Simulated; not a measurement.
# Br on Fe(110): change of the work function, part 2 of 5

How does Br on the shortbridge site change the work function of Fe(110) as the layer fills?

Plane-wave DFT, PBE, built-in PAW.

So far, work function, upper face (eV): step 2 (the clean slab) 4.73.

**3. Adsorbate added, k-mesh 7×7×1, coverage 0.25 ML**

System of this step: Br/Fe(110). The cell holds 17 atoms: 16 Fe and 1 Br. Cell: a = 4.971 Å, b = 4.971 Å, c = 26.338 Å, α = 90.0°, β = 90.0°, γ = 70.5°. Vacuum lies along c.

The clean slab as it ended is repeated in the plane and the adsorbate is set on one face; the cell's size fixes the coverage, and the k-mesh shrinks with it to keep the sampling density about even. Adsorbate and upper layers relax, since the dipole depends on the height.

Contents of input.yaml:

```yaml
crystal:
  lattice:
    - [4.058792924, -2.87, 0.0]
    - [4.058792924, 2.87, 0.0]
    - [0.0, 0.0, 26.3381205933]
  atoms:
    - { symbol: Fe, position: [0.0, 0.0, 0.3417100308], spin: 2.66 }
    - { symbol: Fe, position: [0.25, 0.25, 0.4187617116], spin: 2.4 }
    - { symbol: Fe, position: [0.0, 0.0, 0.4949189866], spin: 2.36 }
    - { symbol: Fe, position: [0.25, 0.25, 0.5695972221], spin: 2.61 }
    - { symbol: Fe, position: [0.0, 0.5, 0.3417100308], spin: 2.66 }
    - { symbol: Fe, position: [0.25, 0.75, 0.4187617116], spin: 2.4 }
    - { symbol: Fe, position: [0.0, 0.5, 0.4949189866], spin: 2.36 }
    - { symbol: Fe, position: [0.25, 0.75, 0.5695972221], spin: 2.61 }
    - { symbol: Fe, position: [0.5, 0.0, 0.3417100308], spin: 2.66 }
    - { symbol: Fe, position: [0.75, 0.25, 0.4187617116], spin: 2.4 }
    - { symbol: Fe, position: [0.5, 0.0, 0.4949189866], spin: 2.36 }
    - { symbol: Fe, position: [0.75, 0.25, 0.5695972221], spin: 2.61 }
    - { symbol: Fe, position: [0.5, 0.5, 0.3417100308], spin: 2.66 }
    - { symbol: Fe, position: [0.75, 0.75, 0.4187617116], spin: 2.4 }
    - { symbol: Fe, position: [0.5, 0.5, 0.4949189866], spin: 2.36 }
    - { symbol: Fe, position: [0.75, 0.75, 0.5695972221], spin: 2.61 }
    - { symbol: Br, position: [0.0, 0.25, 0.6582899692] }
magnetization:
  spin_polarized: true
kpoints:
  mp_grid: { grid: [7, 7, 1] }
hamiltonian:
  xc: pbe
scf:
  occupations: { method: fermi_dirac, width: 0.1 }
  convergence: { dr2_threshold: 1.0e-08 }
efield:
  axis: 3
  dipole_correction: true
  ramp_position: 0.97
  ramp_width: 0.06
relax:
  f_tol: 0.02
  max_steps: 60
  constraints: [{ sites: [0, 1, 4, 5, 8, 9, 12, 13] }]
output:
  bader: true
  dos: { projected: true, e_range: [-8, 4] }
  write_potential: true
  write_density: true
  volumetric_format: npy
  elf: true
```

The run is started by

```console
> dft run input.yaml --threads 4 --pin off --max-ram 12288MiB --backend cpu --events-out ev --progress --plain --runs-dir out
```

Numbers of over 12 decimals in the logs are rounded to 6 here.

What it wrote:

```text
[...]
Crystal: 17 atoms, lattice volume = 613.612 Å³
Basis set: ecut = 420 eV, 12017 PW (Γ), exchange–correlation on 72×72×360 points (8 copies of the dense FFT grid, shifted against one another)
Bands: 182, of which v1, the nominal top of the filled ones, is band 132 counted from 1 (131 counted from 0)
Symmetry: 2 space group operations
k-points: 25 of 49
[...]
Starting moments: Σ|m| = 40.12 μB on 16 of 17 sites
[...]
SCF iter   1: F=—  HF=-74462.693221 eV  |F-HF|=—  |Δ(HF+E_count)|=         —  Δρ=3.99e-2 (↑1.45e-2 ↓3.99e-2)  dr2=4.31e1  dr2_m=1.88e0  M=38.997 μB ∫|m|=39.385 μB  β_m=1.00  ethr=3.10e-3  p=-0.000 e·Å  D=-3.38e-7 V/Å  ΔV_dip=0.00 eV  dr2_dipole=8.97e-1  V_vac-E_F(+/−)=7.45/7.45 eV  ⟨swp⟩=10.0  Hψ=47902  notcnv=0  defer=498
[...]
SCF iter  18: F=-74465.796978 eV  HF=-74465.796978 eV  |F-HF|=1.03e-9  |Δ(HF+E_count)|=   5.49e-9  Δρ=3.44e-7 (↑2.20e-7 ↓3.44e-7)  dr2=2.42e-9  dr2_m=2.06e-10  M=40.184 μB ∫|m|=41.820 μB  ethr=1.09e-12  p=-0.063 e·Å  D=-1.85e-2 V/Å  ΔV_dip=0.49 eV  dr2_dipole=2.79e-10  V_vac-E_F(+/−)=5.22/4.73 eV  ⟨swp⟩=14.2  Hψ=66896  notcnv=0
SCF 1 converged in 18 iterations: F = -74465.796978 eV  dr2 = 2.42e-9
[...]
relax step   1: F+E_penalty+E_count = -74465.79697835 eV  Δ(F+E_penalty+E_count) = +0.000e0 eV  max|allowed force component| = 1.189e0 eV/Å  Δτ_max = 0.0000 Å  (18 SCF iters, accepted)
[...]
SCF iter  14: F=-74465.960172 eV  HF=-74465.960172 eV  |F-HF|=1.11e-9  |Δ(HF+E_count)|=   3.35e-9  Δρ=3.75e-7 (↑3.75e-7 ↓3.04e-7)  dr2=2.84e-9  dr2_m=2.06e-10  M=40.058 μB ∫|m|=41.712 μB  ethr=2.96e-12  p=0.000 e·Å  D=1.27e-4 V/Å  ΔV_dip=-0.00 eV  dr2_dipole=6.30e-10  V_vac-E_F(+/−)=4.73/4.73 eV  ⟨swp⟩=13.7  Hψ=59384  notcnv=0
SCF 2 converged in 14 iterations: F = -74465.960172 eV  dr2 = 2.84e-9
relax step   2: F+E_penalty+E_count = -74465.96017176 eV  Δ(F+E_penalty+E_count) = -1.632e-1 eV  max|allowed force component| = 2.563e-1 eV/Å  Δτ_max = 0.1949 Å  (14 SCF iters, accepted)
SCF iter   1: F=—  HF=-74465.981212 eV  |F-HF|=—  |Δ(HF+E_count)|=         —  Δρ=1.39e-3 (↑8.59e-4 ↓1.39e-3)  dr2=2.98e-2  dr2_m=4.36e-3  M=40.039 μB ∫|m|=41.702 μB  β_m=1.00  ethr=9.99e-5  p=0.000 e·Å  D=1.27e-4 V/Å  ΔV_dip=-0.00 eV  dr2_dipole=7.70e-3  V_vac-E_F(+/−)=4.72/4.72 eV  ⟨swp⟩=3.0  Hψ=20720  notcnv=0  defer=938
[...]
SCF iter  13: F=-74465.979266 eV  HF=-74465.979266 eV  |F-HF|=3.06e-10  |Δ(HF+E_count)|=   1.63e-9  Δρ=3.86e-7 (↑3.86e-7 ↓3.79e-7)  dr2=3.86e-9  dr2_m=1.06e-10  M=40.047 μB ∫|m|=41.708 μB  ethr=2.15e-12  p=0.014 e·Å  D=4.24e-3 V/Å  ΔV_dip=-0.11 eV  dr2_dipole=3.60e-11  V_vac-E_F(+/−)=4.62/4.73 eV  ⟨swp⟩=11.8  Hψ=63286  notcnv=0
SCF 3 converged in 13 iterations: F = -74465.979266 eV  dr2 = 3.86e-9
relax step   3: F+E_penalty+E_count = -74465.97926553 eV  Δ(F+E_penalty+E_count) = -1.909e-2 eV  max|allowed force component| = 1.021e-1 eV/Å  Δτ_max = 0.0455 Å  (13 SCF iters, accepted)
[...]
relax step   4: F+E_penalty+E_count = -74465.98262165 eV  Δ(F+E_penalty+E_count) = -3.356e-3 eV  max|allowed force component| = 2.581e-2 eV/Å  Δτ_max = 0.0174 Å  (11 SCF iters, accepted)
SCF iter   1: F=—  HF=-74465.982280 eV  |F-HF|=—  |Δ(HF+E_count)|=         —  Δρ=3.78e-4 (↑2.64e-4 ↓3.78e-4)  dr2=4.52e-4  dr2_m=4.67e-4  M=40.088 μB ∫|m|=41.749 μB  β_m=1.00  ethr=4.13e-6  p=0.013 e·Å  D=3.97e-3 V/Å  ΔV_dip=-0.10 eV  dr2_dipole=7.03e-5  V_vac-E_F(+/−)=4.63/4.73 eV  ⟨swp⟩=3.0  Hψ=16944  notcnv=0  defer=879
[...]
SCF iter   9: F=-74465.982868 eV  HF=-74465.982868 eV  |F-HF|=2.04e-9  |Δ(HF+E_count)|=   1.98e-8  Δρ=6.01e-7 (↑6.01e-7 ↓3.09e-7)  dr2=6.02e-9  dr2_m=3.21e-10  M=40.090 μB ∫|m|=41.751 μB  ethr=1.68e-12  p=0.012 e·Å  D=3.53e-3 V/Å  ΔV_dip=-0.09 eV  dr2_dipole=4.62e-10  V_vac-E_F(+/−)=4.64/4.73 eV  ⟨swp⟩=10.3  Hψ=62443  notcnv=0
SCF 5 converged in 9 iterations: F = -74465.982868 eV  dr2 = 6.02e-9
relax step   5: F+E_penalty+E_count = -74465.98286807 eV  Δ(F+E_penalty+E_count) = -2.464e-4 eV  max|allowed force component| = 9.067e-3 eV/Å  Δτ_max = 0.0083 Å  (9 SCF iters, accepted)
NSCF: frozen V_eff on 25 k-points
[...]
SCF converged after 9 iterations
Magnetization: 40.0898 μB (151.5449 up, 111.4551 down)
Absolute magnetization: 41.7515 μB (∫|ρ↑−ρ↓|, with the PAW one-centre terms)
[...]
Per-site moments (μB) at R_I (Å): [(2.655811, 1.025266), (2.395546, 1.013769), (2.401053, 1.004312), (2.496509, 0.993998), (2.655811, 1.025266), (2.414552, 1.017104), (2.401053, 1.004312), (2.673255, 0.994717), (2.654719, 1.025266), (2.395546, 1.013769), (2.292050, 0.994717), (2.496509, 0.993998), (2.654719, 1.025266), (2.414552, 1.017104), (2.292050, 0.994717), (2.673255, 0.994717), (0.077549, 1.005311)]
Free energy (F): -74465.982868 eV
[...]
Internal energy: -74465.390679 eV  (E = F + TS)
E sigma→0 (E₀):  -74465.686773 eV
Entropy (-TS):   -0.592190 eV (-34.835 meV/atom)
Fermi energy:    2.765958 eV
Dipole field:    D = 0.003543 V/Å  (p = 0.012015 e·Å, saw-weighted, corrected)
Work function:   Φ+ = 4.6397 eV   Φ− = 4.7330 eV
[...]
--- Forces (eV/Å), atoms counted from 1 ---
  atom   1  Fe     0.00352707     0.00323856     0.26612928
  atom   2  Fe    -0.01545155     0.01417167    -0.27833448
  atom   3  Fe     0.00487572    -0.00358637    -0.00578864
  atom   4  Fe    -0.00906659     0.00200918    -0.00093818
  atom   5  Fe    -0.00352707    -0.00323856     0.26612928
  atom   6  Fe    -0.00545510     0.01449849    -0.27058532
  atom   7  Fe    -0.00487572     0.00358637    -0.00578864
  atom   8  Fe    -0.00323208    -0.00399974    -0.00030135
  atom   9  Fe     0.00255107     0.00484979     0.28390804
  atom  10  Fe     0.01545155    -0.01417167    -0.27833448
  atom  11  Fe     0.00354341    -0.00510864     0.00397352
  atom  12  Fe     0.00906659    -0.00200918    -0.00093818
  atom  13  Fe    -0.00255107    -0.00484979     0.28390804
  atom  14  Fe     0.00545510    -0.01449849    -0.27058532
  atom  15  Fe    -0.00354341     0.00510864     0.00397352
  atom  16  Fe     0.00323208     0.00399974    -0.00030135
  atom  17  Br     0.00000000     0.00000000     0.00385739
  max |Σ_I F_I| component: 1.69e-5 eV/Å
--- Band table (eV; the first three rows and the last of 50) ---
  k-point 0 ↑: bands = [... 128 lower, 1.6602, 1.6638, 1.6819, 1.6994, 1.7041, 1.7766, 1.7944, 1.9682, ... 46 higher]
  k-point 1 ↑: bands = [... 128 lower, 1.6397, 1.6572, 1.6803, 1.6922, 1.7072, 1.7140, 1.7799, 1.8043, ... 46 higher]
  k-point 2 ↑: bands = [... 128 lower, 1.6010, 1.6079, 1.6243, 1.6845, 1.6877, 1.7247, 1.7549, 1.7713, ... 46 higher]
  k-point 24 ↓: bands = [... 128 lower, 4.1621, 4.1885, 4.2574, 4.2903, 4.3127, 4.3801, 4.4354, 4.4476, ... 46 higher]
--- Relaxed structure (5 steps of the walk, 5 accepted, 0 SCFs on fresh bases) ---
  F+E_penalty+E_count = -74465.98286807 eV   max|allowed force component| = 9.067e-3 eV/Å
  atoms:
    - { symbol: Fe, position: [0.0, 0.0, 0.341710] }
    - { symbol: Fe, position: [0.25, 0.25, 0.418762] }
    - { symbol: Fe, position: [-0.000584017, 0.000710269, 0.495077] }
    - { symbol: Fe, position: [0.259231, 0.245301, 0.570994] }
    - { symbol: Fe, position: [5.551115123125783e-17, 0.500000, 0.341710] }
    - { symbol: Fe, position: [0.250000, 0.750000, 0.418762] }
    - { symbol: Fe, position: [0.000584017, 0.499290, 0.495077] }
    - { symbol: Fe, position: [0.254040, 0.744338, 0.568864] }
    - { symbol: Fe, position: [0.500000, 5.551115123125783e-17, 0.341710] }
    - { symbol: Fe, position: [0.750000, 0.250000, 0.418762] }
    - { symbol: Fe, position: [0.499322, 0.00173839, 0.494702] }
    - { symbol: Fe, position: [0.740769, 0.254699, 0.570994] }
    - { symbol: Fe, position: [0.5, 0.5, 0.341710] }
    - { symbol: Fe, position: [0.75, 0.75, 0.418762] }
    - { symbol: Fe, position: [0.500678, 0.498262, 0.494702] }
    - { symbol: Fe, position: [0.745960, 0.755662, 0.568864] }
    - { symbol: Br, position: [2.7755575615628914e-17, 0.250000, 0.649711] }
--- Bader charges: 17 sites ---
  site symbol  charge [e]  shift [e]    m [muB]
     0     Fe     -0.0199     0.0001     2.6976
     1     Fe      0.0180     0.0001     2.3461
     2     Fe      0.0257     0.0001     2.3600
     3     Fe      0.1236     0.0008     2.5206
     4     Fe     -0.0199     0.0001     2.6976
     5     Fe      0.0182     0.0001     2.3647
     6     Fe      0.0257     0.0001     2.3600
     7     Fe      0.0785     0.0000     2.7327
     8     Fe     -0.0168     0.0001     2.6940
     9     Fe      0.0181     0.0001     2.3461
    10     Fe      0.0067     0.0000     2.2509
    11     Fe      0.1236     0.0008     2.5206
    12     Fe     -0.0168     0.0001     2.6940
    13     Fe      0.0182     0.0001     2.3647
    14     Fe      0.0067     0.0000     2.2509
    15     Fe      0.0785     0.0000     2.7327
    16     Br     -0.4682     0.0018     0.1564
  estimated error of the sums over rays = 6.5e-4 e
```

Elapsed: 30 min, on 4 threads of Arm Neoverse V1, shared host; peak memory 5.7 GiB; 2 h of CPU time.

The steps of the relaxation:

| step | energy less that of the first step (eV) | largest force component (eV/Å) |
| --- | --- | --- |
| 1 | 0.0000 | 1.1890 |
| 2 | -0.1632 | 0.2563 |
| 3 | -0.1823 | 0.1021 |
| 4 | -0.1856 | 0.0258 |
| 5 | -0.1859 | 0.0091 |

Forces are held to the 2 operations that the run works with; a distortion that breaks them can't arise in this run.

The atoms that moved most (Å):

| atom | dx | dy | dz | length |
| --- | --- | --- | --- | --- |
| Br17 | 0.000 | 0.000 | -0.226 | 0.226 |
| Fe12 | -0.018 | 0.040 | 0.037 | 0.057 |
| Fe4 | 0.018 | -0.040 | 0.037 | 0.057 |
| Fe8 | -0.007 | -0.028 | -0.019 | 0.035 |
| Fe16 | 0.007 | 0.028 | -0.019 | 0.035 |
| Fe15 | -0.004 | -0.007 | -0.006 | 0.010 |
| Fe11 | 0.004 | 0.007 | -0.006 | 0.010 |
| Fe7 | -0.001 | -0.004 | 0.004 | 0.006 |

The relaxed structure:

```xyz
17
Lattice="4.0588 -2.8700 0.0000 4.0588 2.8700 0.0000 0.0000 0.0000 26.3381" Properties=species:S:1:pos:R:3
Fe    0.0000    0.0000    9.0000
Fe    2.0294    0.0000   11.0294
Fe    0.0005    0.0037   13.0394
Fe    2.0478   -0.0400   15.0389
Fe    2.0294    1.4350    9.0000
Fe    4.0588    1.4350   11.0294
Fe    2.0289    1.4313   13.0394
Fe    4.0522    1.4072   14.9828
Fe    2.0294   -1.4350    9.0000
Fe    4.0588   -1.4350   11.0294
Fe    2.0337   -1.4281   13.0295
Fe    4.0404   -1.3950   15.0389
Fe    4.0588    0.0000    9.0000
Fe    6.0882    0.0000   11.0294
Fe    4.0545   -0.0069   13.0295
Fe    6.0948    0.0278   14.9828
Br    1.0147    0.7175   17.1122
```

Numbers from this step:

```
energy at zero smearing        : -74465.6868 eV
total moment                   : 40.09 μB
work function, upper face      : 4.640 eV
work function, lower face      : 4.733 eV
dipole along the normal        : 0.01201 e·Å
step between the vacuum levels : -0.09330 eV
```

Running mean over 2.029 Å of the planar mean; the ramp of the sawtooth is left out. The electron's electrostatic potential energy less the Fermi level by z:

z (Å), electron's electrostatic potential energy less the Fermi level (eV) and a bar from the least value:
```
      3.5        4.7 ##############################
      4.0        4.7 ##############################
      4.5        4.7 ##############################
      5.0        4.7 ##############################
      5.5        4.7 ##############################
      6.0        4.7 ##############################
      6.5        4.5 #############################
      7.0        3.9 ############################
      7.5        1.7 ########################
      8.0       -3.2 ##############
      8.5       -7.8 #####
      9.0       -9.4 #
      9.5       -9.5 #
     10.0       -9.5 #
     10.5       -9.5 #
     11.0       -9.5 #
     11.5       -9.6 #
     12.0       -9.7 #
     12.5       -9.6 #
     13.0       -9.5 #
     13.5       -9.8 
     14.0      -10.0 
     14.5       -9.9 
     15.0       -9.7 #
     15.5       -8.5 ###
     16.0       -5.4 #########
     16.5       -2.1 ################
     17.0       -0.5 ###################
     17.5        0.3 #####################
     18.0        1.8 ########################
     18.5        3.6 ############################
     19.0        4.4 #############################
     19.5        4.6 ##############################
     20.0        4.6 ##############################
     20.5        4.6 ##############################
     21.0        4.6 ##############################
     21.5        4.6 ##############################
     22.0        4.6 ##############################
     22.5        4.6 ##############################
     23.0        4.6 ##############################
```

The density of states has structure finer than the step of the table below, so its rows give means over 0.25 eV, whole bins alone (the curve runs from -8 to 1.98 eV). Peaks (eV: height): total -3.310: 36.5, -3.010: 33.9, -1.410: 50.6, -1.140: 61.3, -0.990: 64.3, -0.810: 45.6, 1.950: 43.8; up -4.060: 19.6, -3.310: 34.4, -3.010: 28.3, -2.500: 23.8, -2.410: 23.0, -0.990: 43.8, -0.210: 19.8; down -1.500: 27.4, -1.410: 23.5, -1.140: 25.3, -0.810: 21.9, 1.440: 28.0, 1.650: 29.2, 1.950: 41.3.

The density of states by energy, zero at the Fermi level; means over each step; values in states/eV a cell:

| energy (eV) | total | up | down |
| --- | --- | --- | --- |
| -7.75 | 0.706 | 0.470 | 0.237 |
| -7.50 | 0.938 | 0.492 | 0.446 |
| -7.25 | 0.968 | 0.486 | 0.482 |
| -7.00 | 0.993 | 0.518 | 0.475 |
| -6.75 | 1.54 | 1.04 | 0.503 |
| -6.50 | 2.08 | 1.14 | 0.939 |
| -6.25 | 2.16 | 1.09 | 1.07 |
| -6.00 | 2.69 | 1.67 | 1.02 |
| -5.75 | 2.91 | 1.33 | 1.58 |
| -5.50 | 3.89 | 2.40 | 1.50 |
| -5.25 | 3.81 | 2.89 | 0.923 |
| -5.00 | 7.68 | 4.32 | 3.36 |
| -4.75 | 8.50 | 6.63 | 1.87 |
| -4.50 | 12.8 | 10.2 | 2.54 |
| -4.25 | 15.1 | 11.3 | 3.78 |
| -4.00 | 20.3 | 15.7 | 4.53 |
| -3.75 | 16.6 | 12.5 | 4.17 |
| -3.50 | 12.8 | 8.54 | 4.27 |
| -3.25 | 26.3 | 21.9 | 4.32 |
| -3.00 | 27.9 | 22.0 | 5.86 |
| -2.75 | 24.7 | 18.9 | 5.78 |
| -2.50 | 31.1 | 21.3 | 9.80 |
| -2.25 | 23.7 | 15.3 | 8.37 |
| -2.00 | 19.2 | 11.8 | 7.45 |
| -1.75 | 21.4 | 14.7 | 6.74 |
| -1.50 | 38.3 | 22.9 | 15.4 |
| -1.25 | 52.0 | 32.6 | 19.5 |
| -1.00 | 51.4 | 34.0 | 17.4 |
| -0.75 | 36.1 | 17.4 | 18.7 |
| -0.50 | 27.1 | 11.8 | 15.3 |
| -0.25 | 28.9 | 15.0 | 13.9 |
| 0.00 | 15.5 | 6.08 | 9.40 |
| 0.25 | 11.5 | 3.15 | 8.31 |
| 0.50 | 10.5 | 2.85 | 7.68 |
| 0.75 | 13.0 | 2.54 | 10.4 |
| 1.00 | 16.7 | 3.02 | 13.7 |
| 1.25 | 20.9 | 2.59 | 18.3 |
| 1.50 | 28.4 | 3.17 | 25.2 |
| 1.75 | 26.8 | 2.40 | 24.4 |

Projected DOS per atom over height of the atomic layer and energy from the Fermi level. Layers: Fe4 Fe4 Fe4 Fe4 Br from below.

Values in states/eV, 22 rows by 5 columns, each cell a mean:
```
1.85 1.83 1.81 1.85 0.20
1.36 1.28 1.34 1.49 0.18
1.02 0.70 0.68 1.01 0.17
0.70 0.44 0.44 0.79 0.20
1.28 1.04 1.06 1.18 0.25
1.92 1.69 1.66 1.57 0.24
2.74 3.36 3.19 2.53 0.35
2.61 2.42 2.46 2.64 0.29
1.50 0.91 0.91 1.48 0.32
1.89 1.33 1.38 1.69 0.35
1.63 1.50 1.54 1.54 0.51
1.45 1.68 1.65 1.33 0.58
0.80 0.80 0.84 0.91 1.64
0.79 1.08 0.98 0.85 2.73
0.36 0.63 0.71 0.63 1.98
0.22 0.26 0.32 0.36 1.43
0.14 0.17 0.18 0.22 0.83
0.10 0.17 0.15 0.17 0.34
0.09 0.14 0.13 0.12 0.15
0.04 0.10 0.11 0.06 0.05
0.02 0.08 0.09 0.03 0.02
0.01 0.05 0.06 0.02 0.01
```
Columns: height of the atomic layer (Å) from 9 to 17.1; rows upwards: energy from the Fermi level (eV) from -7.96 to 1.95.

Projected DOS per atom, spin up over height of the atomic layer and energy from the Fermi level. Layers: Fe4 Fe4 Fe4 Fe4 Br from below.

Ten even steps from '0' (0.01 states/eV) to '9' (2.22 states/eV), each cell a mean:
```
00000
00000
00000
00000
12310
24420
69961
86581
52241
63350
54451
55550
22232
24323
12226
00012
00002
00000
00000
00000
00000
00000
```
Columns: height of the atomic layer (Å) from 9 to 17.1; rows upwards: energy from the Fermi level (eV) from -7.96 to 1.95.

Projected DOS per atom, spin down over height of the atomic layer and energy from the Fermi level. Layers: Fe4 Fe4 Fe4 Fe4 Br from below.

Ten even steps from '_' (0.00 states/eV) to '@' (1.90 states/eV), each cell a mean:
```
@@%%%%@@__
******##__
==::::==__
::....--__
==....--__
**----++__
**++++++__
--++**==__
..::::::__
::----::__
..::::....
..........
__....__++
________@@
________--
________==
________..
__________
__________
__________
__________
__________
```
Columns: height of the atomic layer (Å) from 9 to 17.1; rows upwards: energy from the Fermi level (eV) from -7.96 to 1.95.

Site moment by atom:

| atom | site moment (μB) |
| --- | --- |
| Fe1 | 2.66 |
| Fe2 | 2.40 |
| Fe3 | 2.40 |
| Fe4 | 2.50 |
| Fe5 | 2.66 |
| Fe6 | 2.41 |
| Fe7 | 2.40 |
| Fe8 | 2.67 |
| Fe9 | 2.65 |
| Fe10 | 2.40 |
| Fe11 | 2.29 |
| Fe12 | 2.50 |
| Fe13 | 2.65 |
| Fe14 | 2.41 |
| Fe15 | 2.29 |
| Fe16 | 2.67 |
| Br17 | 0.08 |

Spin density in the ca plane at fractional y = 0.245, with atoms of Fe and Br within 0.2 Å of it.

Values in e/Å³, 7 rows by 16 columns, each cell a mean:
```
0.0 0.0 0.1 0.2 0.0 0.0 0.1 0.2 0.0 0.0 0.0 0.0 0.0 0.0 0.0 0.0
0.0 0.0 0.9 2.3 0.0 0.0 0.9 2.3 0.0 0.0 0.0 0.0 0.0 0.0 0.0 0.0
0.0 0.0 0.2 0.5 0.0 0.0 0.3 0.6 0.0 0.0 0.0 0.0 0.0 0.0 0.0 0.0
0.0 0.0 0.0 0.0 0.0 0.0 0.0 0.0 0.0 0.0 0.0 0.0 0.0 0.0 0.0 0.0
0.0 0.0 0.5 1.2 0.0 0.0 0.5 1.5 0.0 0.0 0.0 0.0 0.0 0.0 0.0 0.0
0.0 0.0 0.7 1.7 0.0 0.0 0.7 1.7 0.0 0.0 0.0 0.0 0.0 0.0 0.0 0.0
0.0 0.0 0.0 0.1 0.0 0.0 0.0 0.1 0.0 0.0 0.0 0.0 0.0 0.0 0.0 0.0
```
Columns run along c (16.0 Å, from fractional 0.31 to 0.91 of the cell), rows up along a (5.0 Å). Atoms in or near the plane, at fractional coordinates: Fe at (0.42, 0.25), Fe at (0.57, 0.26), Fe at (0.42, 0.75), Fe at (0.57, 0.74), Br at (0.65, 0.00).

(Part 2 of 5 ends here.)

[Logs are printed without paths, hosts, clocks, repeated set-up lines and the standing remarks that a program may print on its own settings, such as how far it seeks lower states.]

[Hosts, paths, dates, database ids (printed as entryN), source tags and the programs' standing remarks are cut or masked in the printed files.]

[Maps of the electrostatic potential energy from the program leave out the sawtooth potential of an applied field or a dipole correction, so their vacuum need not be flat; planar profiles and work functions include it.]
